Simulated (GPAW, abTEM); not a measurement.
# Does bonding show in the electron microscope? Janus HfSO monolayer

Question: image and diffraction simulations usually add up neutral spherical atoms. How large is the error for a Janus HfSO monolayer, in scanning-probe images and phase-contrast images?

The sheet lies in the middle of a cell with vacuum above and below. All numbers are calculated.

## Step 1: Find the equilibrium geometry

The density hangs on the geometry, so the atoms and the in-plane cell are relaxed first, with the symmetry held. The cutoff is set higher than for the density because stress converges slowly with plane waves.

Settings: GPAW 26.7.0, PBE, 750 eV, 7×7×1 k-points, Fermi–Dirac width 0.05 eV, BFGS to 0.02 eV/Å.

```text
cell
1.0
     3.640000000    0.000000000    0.000000000
    -1.820000000    3.152332470    0.000000000
     0.000000000   -0.000000000   12.100000000
Hf S O
1 1 1
Direct
0.000000000 0.000000000 0.500000000
0.666666667 0.333333333 0.619834711
0.333333333 0.666666667 0.380165289
```

```console
$ OMP_NUM_THREADS=1 mpirun -n 4 gpaw python run.py > gpaw.log
```

```text
BFGS:    0      -21.546878        4.968365
BFGS:    1      -22.289700        4.433985
BFGS:    2      -23.450096        2.436370
BFGS:    3      -23.782768        1.834602
BFGS:    4      -23.839777        0.856883
BFGS:    5      -23.865501        0.291280
BFGS:    6      -23.869785        0.050904
BFGS:    7      -23.869853        0.011811
cell  3.4170 3.4170 12.1000  90.00 90.00 120.00
volume 122.351 A^3, largest force 0.012 eV/A, largest stress 0.04 GPa
```

After 7 steps the area has changed by -11.9 % and the energy by -2.323 eV; the largest stress left is 0.04 GPa (averaged over the vacuum too). With N, O or F the basis is still incomplete for stress at this cutoff, so the printed stress understates the error and the volume may be off by a per cent or two. It took 1.9 min on 4 cores of Arm Neoverse N1 (shared host), peak memory 1.1 GiB.

Shortest distances after relaxation: Hf–O 2.146 Å, Hf–S 2.533 Å, O–S 3.132 Å, S–S 3.417 Å.

## Step 2: The all-electron density

Fast electrons feel the potential of the nuclei and of all the electrons, so the PAW density is rebuilt with its core regions. Subtracting spherical free atoms from the same code cancels the cores and leaves the deformation density Δρ, the part due to bonding.

Settings: PBE, 600 eV, 9×9×1 k-points, Fermi–Dirac width 0.05 eV; primitive cell of 3 atoms.

```console
$ OMP_NUM_THREADS=1 mpirun -n 4 gpaw python run.py > gpaw.log
```

```text
|iter:   1|       0s |  -26.190889 | +0.09 |       |
|iter:   2|       0s |  -25.507246 | -1.52 | -0.88 |
|iter:   3|       1s |  -23.784299 | -0.71 | -0.94 |
...
|iter:  12|       7s |  -23.787899c| -6.86 | -5.58c|
|iter:  13|       8s |  -23.787899c| -7.33 | -6.15c|
|iter:  14|       9s |  -23.787899c| -7.68c| -6.65c|
```

```text
grid (40, 40, 140)  electrons 96.000  moved by bonding 0.909 e
deformation density beyond 0.5 A of the nuclei: max 0.218, min -0.143 e/A^3
atom        x       y       z   Voronoi charge  moment
Hf1    0.0000  0.0000  0.4795      0.508       0.00
S 2    0.6667  0.3333  0.6108     -0.237       0.00
O 3    0.3333  0.6667  0.4098     -0.271       0.00
mean inner potential of superposed free atoms 7.889 V
total magnetic moment 0.000 muB
```

Deformation density in a plane through the shortest contact of the Hf atom at the origin, in 0.01 e/Å³ (clipped at ±99); x from -1.6 to 3.7 Å, y from 2.4 down to -2.4 Å:

```text
  4  15  10   .  12   7   1  -1  -1  -1  -1  -1  -1  -1  -1  -1
  6  20   .   .   .   8   1  -1  -2  -2  -1  -1  -1  -1  -1  -1
  0  11  15  15  20   8   0  -3  -3  -2  -1  -1  -2  -2  -2  -1
 -2   2   8  13  10   0  -5  -5  -3  -1   0   0   0  -1  -2  -1
  1  -2  -4  -4   2  -2 -10  -7  -1   5   7   7   5   1  -1  -1
  6   0  -7  -4   .   .   0  -3   8  16   .   .  10   4   0  -1
 10   5   1   5   .   .   4   1  13  21   .   .  11   6   0  -2
 10   6  -2  -5   .   .  -4  -6   7  15   .   .  17   5  -1  -3
  6   2  -5 -10  -4   2  -5  -5   0   6  12  15   9  -1  -5  -4
  1  -1  -3  -2   2   6   4   1   0  -2  -3  -1   1  -7 -10  -5
 -1  -2  -1   3   8  11   9   7   3  -3  -8  -1   2   1  -4  -2
 -2  -1   0   3   5   4   3   8   8   2   2   .   .   .   6   3
 -1  -1   0   2   5   2   0   7  10   4  -2  -4   .  -1  -5  -1
```

Atoms in or within 0.15 Å of the plane: Hf (0.0, 0.0), Hf (2.7, -2.1), O (-0.6, 2.1), O (2.1, 0.0) Å. Dots mark points within about 0.45 Å of a nucleus; large values next to them are atomic features.

O gains most (-0.27 e) and Hf loses most (+0.51 e), as electronegativity suggests. Such charges fall far short of formal ones, since overlapping free atoms already put density on their neighbours. Along the shortest contact from the Hf atom at the map's origin, Hf–O at 2.15 Å, Δρ is +0.05 e/Å³ at the midpoint and highest, +0.21, 1.55 Å from Hf (points within 0.5 Å of a nucleus left out): little sits at the middle, as in a polar contact, whose build-up shifts to the more electronegative atom. At the midpoints of other shortest contacts it is +0.10 (Hf–S, 2.53 Å) and +0.01 (S–O, 3.13 Å) e/Å³. Point values carry grid noise of about 0.01 e/Å³. The printed inner potential is divided by a volume that includes the vacuum. The run needed 14 iterations, 17 s.

## Step 3: The functional ladder

The same geometry is run with other functionals, to see whether the bonding signal is larger than the spread between approximations. Free atoms are LDA for LDA and PBE otherwise; meta-GGAs and hybrids keep PBE cores. Any other changed setting is in the row's label.

```csv
run,q(O) (e),moved (e),time
PBE,-0.271,0.909,17 s
LDA,-0.265,0.865,15 s
r2SCAN,-0.291,0.990,42 s
```

The charge moved by bonding spans 0.865 to 0.990 e. Times are from shared hosts.

## Step 4: Scanning probe: integrated centre of mass and ABF

The integrated centre-of-mass signal follows the projected potential of a thin sample, so it responds to any shift of charge; annular bright field is given beside it. The probe is focused on the sheet.

Settings: abTEM 1.0.9, 60 kV, 4×2×1 cells, grid 100×86, 12 slices, atoms at rest, semi-angle 30 mrad, ABF 15–30 mrad, Gaussian source blur σ = 0.25 Å; iCOM in arbitrary units. Columns, named by their atoms per repeat: Hf (0.00, 0.00), S (1.71, 0.99), O (0.00, 1.97), void (0.57, 2.96) Å; 'void' is a point in the widest open channel.

```csv
column,"iCOM − void, atoms",bonded,change (%),"ABF, atoms (%)",bonded (%)
Hf,0.0318,0.0328,+2.9,64.83,64.74
S,0.0115,0.0114,-1.1,70.35,70.35
O,0.0021,0.0012,-41.4,71.20,71.19
```

Against the void, O changes by -41.4 % and Hf by +2.9 %. The order follows the charges (means per atom -0.27 and +0.51 e): this fits screening by gained electrons and unscreening by lost ones, though Voronoi charges are only a rough guide. At these points the largest ABF change is 0.080 % of the beam. Time: 10 s.

## Step 5: Phase-contrast images through focus

Defocus sets how strongly, and with which sign, the lens passes each spatial frequency; bonding changes the potential mostly at the lowest ones. Defocus counts from the exit plane, 5.6 Å below the sheet's middle.

Settings: abTEM 1.0.9, 60 kV, 3×2×1 cells, grid 129×148, 12 slices, atoms at rest, Cs 10 μm, focal spread 30 Å, aperture 35 mrad; positive defocus is underfocus. Intensity relative to vacuum, independent atoms / with bonding. Columns, named by their atoms per repeat: Hf (0.00, 0.00), S (1.71, 0.99), O (0.00, 1.97), void (0.57, 2.96) Å; 'void' is a point in the widest open channel.

```
defocus (Å)             Hf              S              O           void
       -200  0.872 / 0.861  1.019 / 1.018  1.145 / 1.156  0.971 / 0.971
       -130  1.337 / 1.351  1.039 / 1.038  0.934 / 0.925  0.919 / 0.918
         40  0.905 / 0.899  1.039 / 1.040  1.091 / 1.095  0.976 / 0.976
        130  1.068 / 1.051  1.239 / 1.240  1.384 / 1.400  0.863 / 0.863
        200  0.946 / 0.952  0.732 / 0.730  0.697 / 0.697  1.084 / 1.083
```

The largest change at any listed point, and its share of that image's contrast range (maximum minus minimum): 0.011 (4 %) at -200 Å, 0.014 (3 %) at -130 Å, 0.006 (3 %) at 40 Å, 0.017 (3 %) at 130 Å, 0.006 (2 %) at 200 Å.

## Step 6: Answer

Putting the DFT potential in place of independent atoms changes iCOM column contrast by -41.4 to +2.9 % and phase contrast by up to 4 % of its range. The shortest bond, Hf–O, has Δρ = +0.05 e/Å³ at its midpoint, low for a shared bond; with the charge transfer this is a polar contact. Limits: the bonding term is static and added to Lobato atoms; no inelastic scattering; no dipole correction for the polar sheet; the cell was relaxed below the cutoff at which stress converges for N, O or F.

[Outputs are excerpts: Python notices, other lines and further rows are left out; steps that failed or that the build refused (PBEsol, TPSS) are not shown.]

[Logs are printed without paths, hosts, clocks, repeated set-up lines and the standing remarks that a program may print on its own settings, such as how far it seeks lower states.]
